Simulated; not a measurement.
# 1T-SnSTe bilayer (AA) in a perpendicular field, part 2 of 4

Aim: how the 1T-SnSTe bilayer (AA) screens a field along its normal, and what the field does to its bands. A positive field points along +c.

Plane-wave DFT, r2SCAN-D4, built-in PAW.

So far. Step 2 (Relaxation): The lattice constant a goes from 3.742 to 3.886 Å.

## 3. Atoms held, field 0

A sawtooth potential applies the field, turning back in the middle of the vacuum. With the dipole correction the typed value is the field outside the slab. The induced dipole is small, so the SCF threshold is tight.

The cell differs from the one that the last finished run ended in (c 47.011 → 27.621 Å).

Input file input.yaml:

```yaml
crystal:
  lattice:
    - [3.8856041372, 0.0, 0.0]
    - [-1.9428020686, 3.3650318918, 0.0]
    - [0.0, 0.0, 27.6209144509]
  atoms:
    - { symbol: Te, position: [0.6666666667, 0.3333333333, 0.3258400447] }
    - { symbol: Sn, position: [0.0, 0.0, 0.3914186943] }
    - { symbol: S, position: [0.3333333333, 0.6666666667, 0.4426903437] }
    - { symbol: Te, position: [0.6666666667, 0.3333333333, 0.5570668243] }
    - { symbol: Sn, position: [0.0, 0.0, 0.6232228508] }
    - { symbol: S, position: [0.3333333333, 0.6666666667, 0.6741599553] }
kpoints:
  mp_grid: { grid: [12, 12, 1] }
  band_path:
    path: [[0, 0, 0], [0.5, 0, 0], [0.33333333, 0.33333333, 0], [0, 0, 0]]
    npoints: 16
hamiltonian:
  xc: r2scan
  dispersion: d4
scf:
  occupations: { method: fermi_dirac, width: 0.02585 }
  convergence: { dr2_threshold: 1.0e-10 }
efield:
  axis: 3
  dipole_correction: true
  ramp_position: 0.97
  ramp_width: 0.06
  amplitude: 0
output:
  dos: { projected: true, e_range: [-6, 5] }
  bader: true
  write_potential: true
  write_density: true
  volumetric_format: npy
  elf: true
```

Launch:

```sh
dft run input.yaml --threads 4 --pin off --max-ram 12288MiB --backend cpu --events-out ev --progress --plain --runs-dir out
```

Numbers of over 12 decimals in the logs are rounded to 6 here.

What it wrote:

```text
[...]
Crystal: 6 atoms, lattice volume = 361.148 Å³
Basis set: ecut = 500 eV, 9131 PW (Γ), exchange–correlation on 120×120×864 points (64 copies of the dense FFT grid, shifted against one another)
Bands: 44, of which v1, the nominal top of the filled ones, is band 36 counted from 1 (35 counted from 0)
Symmetry: 6 space group operations
[...]
k-points: 19 of 144 (time reversal used)
[...]
SCF iter   1: F=—  HF=-27880.473070 eV  |F-HF|=—  |Δ(HF+E_count)|=         —  Δρ=5.18e-3  dr2=7.17e-1  dr2_τ=1.45e-2  ethr=1.77e-3  p=-0.118 e·Å  D=-5.93e-2 V/Å  ΔV_dip=1.64 eV  dr2_dipole=3.63e-1  V_vac-E_F(+/−)=6.11/4.47 eV  ⟨swp⟩=11.8  Hψ=4370  notcnv=0  defer=4
efield: sawtooth ramp at fractional position 0.9700 (set: `efield.ramp_position`, or a place that a band, a saddle search or an elastic batch's reference lends), width 0.0600; the density the first Hamiltonian is built on has a dipole p = -0.118 e·Å; the dipole correction subtracts the counter field D = -5.93e-2 V/Å, which shifts the + side's vacuum level by +1.64 eV against the − side's; the planar-averaged density in the ramp window peaks in size at 3.4e-6 e/Å³
[...]
SCF iter   2: F=—  HF=-27880.666084 eV  |F-HF|=—  |Δ(HF+E_count)|=   1.93e-1  Δρ=7.05e-3  dr2=4.07e0  dr2_τ=1.18e-2  ethr=9.96e-4  p=0.042 e·Å  D=2.11e-2 V/Å  ΔV_dip=-0.58 eV  dr2_dipole=2.39e0  V_vac-E_F(+/−)=5.00/5.58 eV  ⟨swp⟩=4.1  Hψ=1447  notcnv=1  defer=37  recentre
[...]
SCF iter  12: F=-27880.457491 eV  HF=-27880.457491 eV  |F-HF|=1.06e-10  |Δ(HF+E_count)|=  6.88e-10  Δρ=9.13e-8  dr2=5.38e-11  dr2_τ=1.30e-12  ethr=1.00e-12  p=-0.057 e·Å  D=-2.85e-2 V/Å  ΔV_dip=0.79 eV  dr2_dipole=1.75e-11  V_vac-E_F(+/−)=5.76/4.97 eV  ⟨swp⟩=12.3  Hψ=2684  notcnv=0
SCF 1 converged in 12 iterations: F = -27880.457491 eV  dr2 = 5.38e-11
[...]
NSCF: frozen V_eff on 49 k-points
efield: sawtooth ramp at fractional position 0.9700 (kept from the solve that this one continues, or follows in the run), width 0.0600; the density the first Hamiltonian is built on has a dipole p = -0.057 e·Å; the dipole correction subtracts the counter field D = -2.85e-2 V/Å, which shifts the + side's vacuum level by +0.79 eV against the − side's; the planar-averaged density in the ramp window peaks in size at 2.8e-7 e/Å³
[...]
SCF converged after 12 iterations
Free energy (F): -27880.457491 eV
[...]
Internal energy: -27880.453425 eV  (E = F + TS)
E sigma→0 (E₀):  -27880.455458 eV
Entropy (-TS):   -0.004065 eV (-0.678 meV/atom)
Fermi energy:    0.779230 eV
Dipole field:    D = -0.028464 V/Å  (p = -0.056810 e·Å, saw-weighted, corrected)
Work function:   Φ+ = 5.7601 eV   Φ− = 4.9739 eV
Levels:          The Fermi level and band energies are counted from a zero that moves with the ramp; work functions are not
[...]
--- Band table (eV; the first three rows and the last of 19) ---
  k-point 0: bands = [... 32 lower, 0.7782, 0.7782, 0.8544, 0.8544, 1.3368, 1.9424, 4.0517, 4.2379, ... 4 higher]
  k-point 1: bands = [... 32 lower, 0.1700, 0.2921, 0.6952, 0.7780, 1.7442, 2.1384, 4.1829, 4.3062, ... 4 higher]
  k-point 2: bands = [... 32 lower, -0.8536, -0.3960, 0.4841, 0.5941, 2.0678, 2.2643, 4.0338, 4.3115, ... 4 higher]
  k-point 18: bands = [... 32 lower, -1.4207, -0.9768, -0.8490, -0.4220, 1.4499, 1.9644, 4.7455, 5.4662, ... 4 higher]
--- Bader charges: 6 sites ---
  site symbol  charge [e]  shift [e]
     0     Te     -0.4764     0.0003
     1     Sn      1.2715     0.0013
     2      S     -0.8415     0.0010
     3     Te     -0.4188     0.0002
     4     Sn      1.2782     0.0013
     5      S     -0.8131     0.0010
  estimated error of the sums over rays = 6.9e-4 e
```

Elapsed: 42 s, on 4 threads of Arm Neoverse V2, shared host; peak memory 1.7 GiB.

Numbers from this step:

```
energy at zero smearing        : -27880.4555 eV
work function, upper face      : 5.760 eV
work function, lower face      : 4.974 eV
dipole along the normal        : -0.05681 e·Å
step between the vacuum levels : 0.7862 eV
```

Running mean over a fixed 2.7 Å (it still follows the layers) of the planar mean; the ramp of the sawtooth is left out. The electron's electrostatic potential energy less the Fermi level by z:

```
z (Å)  electron's electrostatic potential energy less the Fermi level (eV)
  3.5                                                                 4.97
  4.0                                                                 4.97
  4.5                                                                 4.97
  5.0                                                                 4.97
  5.5                                                                 4.96
  6.0                                                                 4.91
  6.5                                                                 4.70
  7.0                                                                 3.88
  7.5                                                                 2.81
  8.0                                                                 1.96
  8.5                                                                0.497
  9.0                                                                -1.00
  9.5                                                                -1.81
 10.0                                                                -2.08
 10.5                                                                -3.16
 11.0                                                                -3.75
 11.5                                                                -3.49
 12.0                                                                -2.43
 12.5                                                                -1.25
 13.0                                                                0.247
 13.5                                                                 1.20
 14.0                                                                 1.86
 14.5                                                                 1.65
 15.0                                                                0.239
 15.5                                                                -1.19
 16.0                                                                -1.77
 16.5                                                                -2.17
 17.0                                                                -3.31
 17.5                                                                -3.69
 18.0                                                                -3.23
 18.5                                                                -2.07
 19.0                                                               -0.671
 19.5                                                                 1.30
 20.0                                                                 3.33
 20.5                                                                 4.94
 21.0                                                                 5.59
 21.5                                                                 5.73
 22.0                                                                 5.75
 22.5                                                                 5.76
 23.0                                                                 5.76
 23.5                                                                 5.76
 24.0                                                                 5.76
 24.5                                                                 5.76
```

The density of states has structure finer than the step of the table below, so its rows give means over 0.25 eV, whole bins alone (the curve runs from -6 to 1.99 eV). Peaks (eV: height): -2.940: 7.58, -1.890: 8.29, -1.780: 12.5, -1.450: 8.56, -1.230: 8.43, 1.310: 10.0, 1.500: 9.14.

The density of states by energy, zero at the Fermi level; means over each step:

energy (eV), density of states (states/eV a cell) and a bar:
```
    -5.75        0.0 
    -5.50        0.1 
    -5.25        1.5 ########
    -5.00        3.9 ####################
    -4.75        3.5 ##################
    -4.50        2.3 ############
    -4.25        3.3 ################
    -4.00        3.6 ##################
    -3.75        4.1 #####################
    -3.50        5.6 ############################
    -3.25        5.2 ##########################
    -3.00        5.0 #########################
    -2.75        3.2 ################
    -2.50        2.8 ##############
    -2.25        3.5 ##################
    -2.00        3.5 ##################
    -1.75        5.9 ##############################
    -1.50        5.0 ##########################
    -1.25        5.8 #############################
    -1.00        4.2 #####################
    -0.75        3.0 ###############
    -0.50        2.0 ##########
    -0.25        1.4 #######
     0.00        1.1 ######
     0.25        1.3 #######
     0.50        1.8 #########
     0.75        3.4 #################
     1.00        3.3 #################
     1.25        4.1 #####################
     1.50        2.1 ##########
     1.75        0.0
```

Projected DOS per atom over height of the atomic layer and energy from the Fermi level. Layers: Te Sn S Te Sn S from below.

Ten even steps from '0' (0.00 states/eV) to '9' (2.02 states/eV), each cell a mean:
```
000000
111121
232232
222222
111111
100100
300300
401501
703904
604705
905505
303204
104114
215326
226237
336225
224224
123112
222223
223211
000000
000000
```
Columns: height of the atomic layer (Å) from 9 to 18.6 (not evenly spaced); rows upwards: energy from the Fermi level (eV) from -5.96 to 1.96.

Electronic bands along the path, in eV, zero at the Fermi level:

```
  point  band 33  band 34  band 35  band 36  band 37  band 38  band 39  band 40
      Γ     0.00     0.00     0.08     0.08     0.56     1.16     3.27     3.46
halfway    -1.98    -1.26    -0.55    -0.40     0.88     1.21     3.41     3.82
      M    -1.78    -1.48    -0.97    -0.78    -0.16     0.12     3.45     3.75
halfway    -1.90    -1.74    -1.49    -1.29     0.67     0.77     4.22     4.39
      K    -2.20    -1.76    -1.63    -1.20     0.67     1.19     3.97     4.69
halfway    -1.87    -1.65    -1.09    -0.90     1.34     1.42     3.99     4.09
      Γ     0.00     0.00     0.08     0.08     0.56     1.16     3.27     3.46
```

Electrostatic potential energy in the ca plane at fractional y = 0.000, with atoms of Sn within 0.2 Å of it. With pseudopotentials it is smooth inside the atoms' cores, unlike the true potential.

Ten even steps from '0' (-17 eV) to '9' (6 eV), each cell a mean:
```
99999999999999987408981378999999986139950589
99999999999999988620201589999999887401203789
99999999999998877764236789999998777753246889
99999999999998766777777888999987667777777788
99999999999987545788888778999986446788887778
99999999999997655788888778999987556788888778
99999999999998777776567788999988777776567889
99999999999999888740003689999998887620015789
99999999999999988503750479999999987206711689
99999999999999987409992278999999986159960589
```
Columns run along c (16.0 Å, from fractional 0.13 to 0.71 of the cell; values clipped at the 3rd and 97th percentile), rows up along a (3.9 Å). Atoms in or near the plane, at fractional coordinates: Sn at (0.39, 0.00), Sn at (0.62, 0.00).

Valence density in the ca plane at fractional y = 0.000, with atoms of Sn within 0.2 Å of it. It is the smooth field of the valence electrons, not physical close to the nuclei.

Ten steps, logarithmic in the rise over the least value, from '0' (0 e/Å³) to '9' (14 e/Å³), each cell a mean:
```
00000000000000000000113798631000000000125898
00000000000000000001112455421000000001123565
00000000000000000011122222221100000111222222
00000000000000000112221111122110001122221111
00000000000000000122221111122211001122221111
00000000000000000122221111122210001122221111
00000000000000000112222112221110000112221122
00000000000000000011112344321100000011122343
00000000000000000000113577521000000001124776
00000000000000000000124799731000000000126898
```
Columns run along c (16.0 Å, from fractional 0.07 to 0.65 of the cell), rows up along a (3.9 Å). Atoms in or near the plane, at fractional coordinates: Sn at (0.39, 0.00), Sn at (0.62, 0.00).

ELF in the ca plane at fractional y = 0.000, with atoms of Sn within 0.2 Å of it. It is the smooth field of the valence electrons, not physical close to the nuclei.

Ten even steps from '0' (0.00) to '9' (0.73), each cell a mean:
```
00000000000000012330002320000000013320013210
00000000000012334433223332000012344432233321
00000000001356777753334565310157777643335665
00000000013689988863236898620279888753247898
00000000024799987862136899820389878741148999
00000000014799988863136899720389888742257999
00000000002578888864335787510268888753346787
00000000000134556643333443200134566533333443
00000000000000123332013321000001123331123210
00000000000000002330002320000000013310013210
```
Columns run along c (16.0 Å, from fractional 0.13 to 0.71 of the cell), rows up along a (3.9 Å). Atoms in or near the plane, at fractional coordinates: Sn at (0.39, 0.00), Sn at (0.62, 0.00).

The work function of the upper face is 5.76 eV.

## 4. Atoms held, field 0.03 V/Å

input.yaml: that of step 3 with these lines changed.

```diff
@@ -28,6 +28,4 @@
   ramp_width: 0.06
-  amplitude: 0
+  amplitude: 0.03
 output:
-  dos: { projected: true, e_range: [-6, 5] }
-  bader: true
   write_potential: true
@@ -35,2 +33 @@
   volumetric_format: npy
-  elf: true
```

What it wrote:

```text
[...]
Crystal: 6 atoms, lattice volume = 361.148 Å³
Basis set: ecut = 500 eV, 9131 PW (Γ), exchange–correlation on 120×120×864 points (64 copies of the dense FFT grid, shifted against one another)
Bands: 44, of which v1, the nominal top of the filled ones, is band 36 counted from 1 (35 counted from 0)
Symmetry: 6 space group operations
[...]
k-point 0: bands = [... 32 lower, 0.7721, 0.7721, 0.8509, 0.8509, 1.3325, 1.9401, 4.0435, 4.2356, ... 4 higher]
  k-point 1: bands = [... 32 lower, 0.1637, 0.2887, 0.6891, 0.7746, 1.7397, 2.1363, 4.1772, 4.3041, ... 4 higher]
  k-point 2: bands = [... 32 lower, -0.8577, -0.3996, 0.4784, 0.5907, 2.0625, 2.2626, 4.0276, 4.3096, ... 4 higher]
  k-point 18: bands = [... 32 lower, -1.4244, -0.9822, -0.8509, -0.4263, 1.4454, 1.9610, 4.7395, 5.4623, ... 4 higher]
[key lines of the parts left out:]
SCF converged after 14 iterations
Free energy (F): -27880.456165 eV
Fermi energy:    0.774861 eV
Dipole field:    D = -0.015835 V/Å  (p = -0.031605 e·Å, saw-weighted, corrected)
```

The job ended after 33 s (4 threads; peak memory 1.6 GiB; 2.1 min of CPU time).

The dipole is -0.0316 e·Å, 0.0252 e·Å from its value without field.

## 5. Atoms held, field -0.03 V/Å

input.yaml: that of step 4 with these lines changed.

```diff
@@ -28,3 +28,3 @@
   ramp_width: 0.06
-  amplitude: 0.03
+  amplitude: -0.03
 output:
```

What it wrote:

```text
[...]
Crystal: 6 atoms, lattice volume = 361.148 Å³
Basis set: ecut = 500 eV, 9131 PW (Γ), exchange–correlation on 120×120×864 points (64 copies of the dense FFT grid, shifted against one another)
Bands: 44, of which v1, the nominal top of the filled ones, is band 36 counted from 1 (35 counted from 0)
Symmetry: 6 space group operations
[...]
k-point 0: bands = [... 32 lower, 0.7842, 0.7842, 0.8578, 0.8578, 1.3409, 1.9446, 4.0597, 4.2401, ... 4 higher]
  k-point 1: bands = [... 32 lower, 0.1761, 0.2954, 0.7011, 0.7814, 1.7486, 2.1405, 4.1884, 4.3082, ... 4 higher]
  k-point 2: bands = [... 32 lower, -0.8494, -0.3924, 0.4898, 0.5975, 2.0729, 2.2661, 4.0398, 4.3134, ... 4 higher]
  k-point 18: bands = [... 32 lower, -1.4171, -0.9716, -0.8471, -0.4177, 1.4543, 1.9677, 4.7514, 5.4700, ... 4 higher]
[key lines of the parts left out:]
SCF converged after 11 iterations
Free energy (F): -27880.459574 eV
Fermi energy:    0.783509 eV
Dipole field:    D = -0.041102 V/Å  (p = -0.082034 e·Å, saw-weighted, corrected)
```

The job ended after 31 s (4 threads; peak memory 1.6 GiB; 2 min of CPU time).

The dipole is -0.0820 e·Å, -0.0252 e·Å from its value without field.

## 6. Atoms held, field 0.15 V/Å

input.yaml: that of step 5 with these lines changed.

```diff
@@ -26,5 +26,5 @@
   dipole_correction: true
-  ramp_position: 0.97
-  ramp_width: 0.06
-  amplitude: -0.03
+  ramp_position: 0.9547
+  ramp_width: 0.0786
+  amplitude: 0.15
 output:
```

What it wrote:

```text
[...]
Crystal: 6 atoms, lattice volume = 361.148 Å³
Basis set: ecut = 500 eV, 9131 PW (Γ), exchange–correlation on 120×120×864 points (64 copies of the dense FFT grid, shifted against one another)
Bands: 44, of which v1, the nominal top of the filled ones, is band 36 counted from 1 (35 counted from 0)
Symmetry: 6 space group operations
[...]
k-point 0: bands = [... 32 lower, 0.7656, 0.7656, 0.8556, 0.8556, 1.3331, 1.9501, 4.0269, 4.2450, ... 4 higher]
  k-point 1: bands = [... 32 lower, 0.1567, 0.2937, 0.6829, 0.7797, 1.7393, 2.1470, 4.1717, 4.3146, ... 4 higher]
  k-point 2: bands = [... 32 lower, -0.8549, -0.3954, 0.4732, 0.5958, 2.0591, 2.2746, 4.0194, 4.3207, ... 4 higher]
  k-point 18: bands = [... 32 lower, -1.4212, -0.9859, -0.8397, -0.4246, 1.4455, 1.9664, 4.7334, 5.4642, ... 4 higher]
[key lines of the parts left out:]
SCF converged after 12 iterations
Free energy (F): -27880.458423 eV
Fermi energy:    0.775607 eV
Dipole field:    D = 0.034694 V/Å  (p = 0.069243 e·Å, saw-weighted, corrected)
```

Wall time 32 s (4 threads); peak memory 1.6 GiB.

The dipole is 0.0692 e·Å, 0.126 e·Å from its value without field.

## 7. Single point, field 0.25 V/Å

input.yaml: that of step 6 with these lines changed.

```diff
@@ -28,3 +28,3 @@
   ramp_width: 0.0786
-  amplitude: 0.15
+  amplitude: 0.25
 output:
```

What it wrote:

```text
[...]
Crystal: 6 atoms, lattice volume = 361.148 Å³
Basis set: ecut = 500 eV, 9131 PW (Γ), exchange–correlation on 120×120×864 points (64 copies of the dense FFT grid, shifted against one another)
Bands: 44, of which v1, the nominal top of the filled ones, is band 36 counted from 1 (35 counted from 0)
Symmetry: 6 space group operations
[...]
k-point 0: bands = [... 32 lower, 0.7526, 0.7526, 0.8526, 0.8526, 1.3257, 1.9518, 4.0021, 4.2458, ... 4 higher]
  k-point 1: bands = [... 32 lower, 0.1432, 0.2907, 0.6700, 0.7769, 1.7309, 2.1495, 4.1581, 4.3164, ... 4 higher]
  k-point 2: bands = [... 32 lower, -0.8583, -0.3988, 0.4611, 0.5932, 2.0481, 2.2784, 4.0026, 4.3230, ... 4 higher]
  k-point 18: bands = [... 32 lower, -1.4262, -0.9966, -0.8369, -0.4299, 1.4377, 1.9643, 4.7204, 5.4576, ... 4 higher]
[key lines of the parts left out:]
SCF converged after 14 iterations
Free energy (F): -27880.469549 eV
Fermi energy:    0.768807 eV
Dipole field:    D = 0.076801 V/Å  (p = 0.153283 e·Å, saw-weighted, corrected)
```

Wall time 34 s (4 threads); peak memory 1.6 GiB; 2.3 min of CPU time.

The dipole is 0.153 e·Å, 0.210 e·Å from its value without field.

[end of part 2 of 4]

[Logs are printed without paths, hosts, clocks, repeated set-up lines and the standing remarks that a program may print on its own settings, such as how far it seeks lower states.]

[Hosts, paths, dates, database ids (printed as entryN), source tags and the programs' standing remarks are cut or masked in the printed files.]

[Maps of the electrostatic potential energy from the program leave out the sawtooth potential of an applied field or a dipole correction, so their vacuum need not be flat; planar profiles and work functions include it.]

[The density of states shown here was stored with 400 of the rows of the run's finer table, so its peaks can read low, often by over a quarter, or be missed, and its means over a window can be off by a tenth or more.]
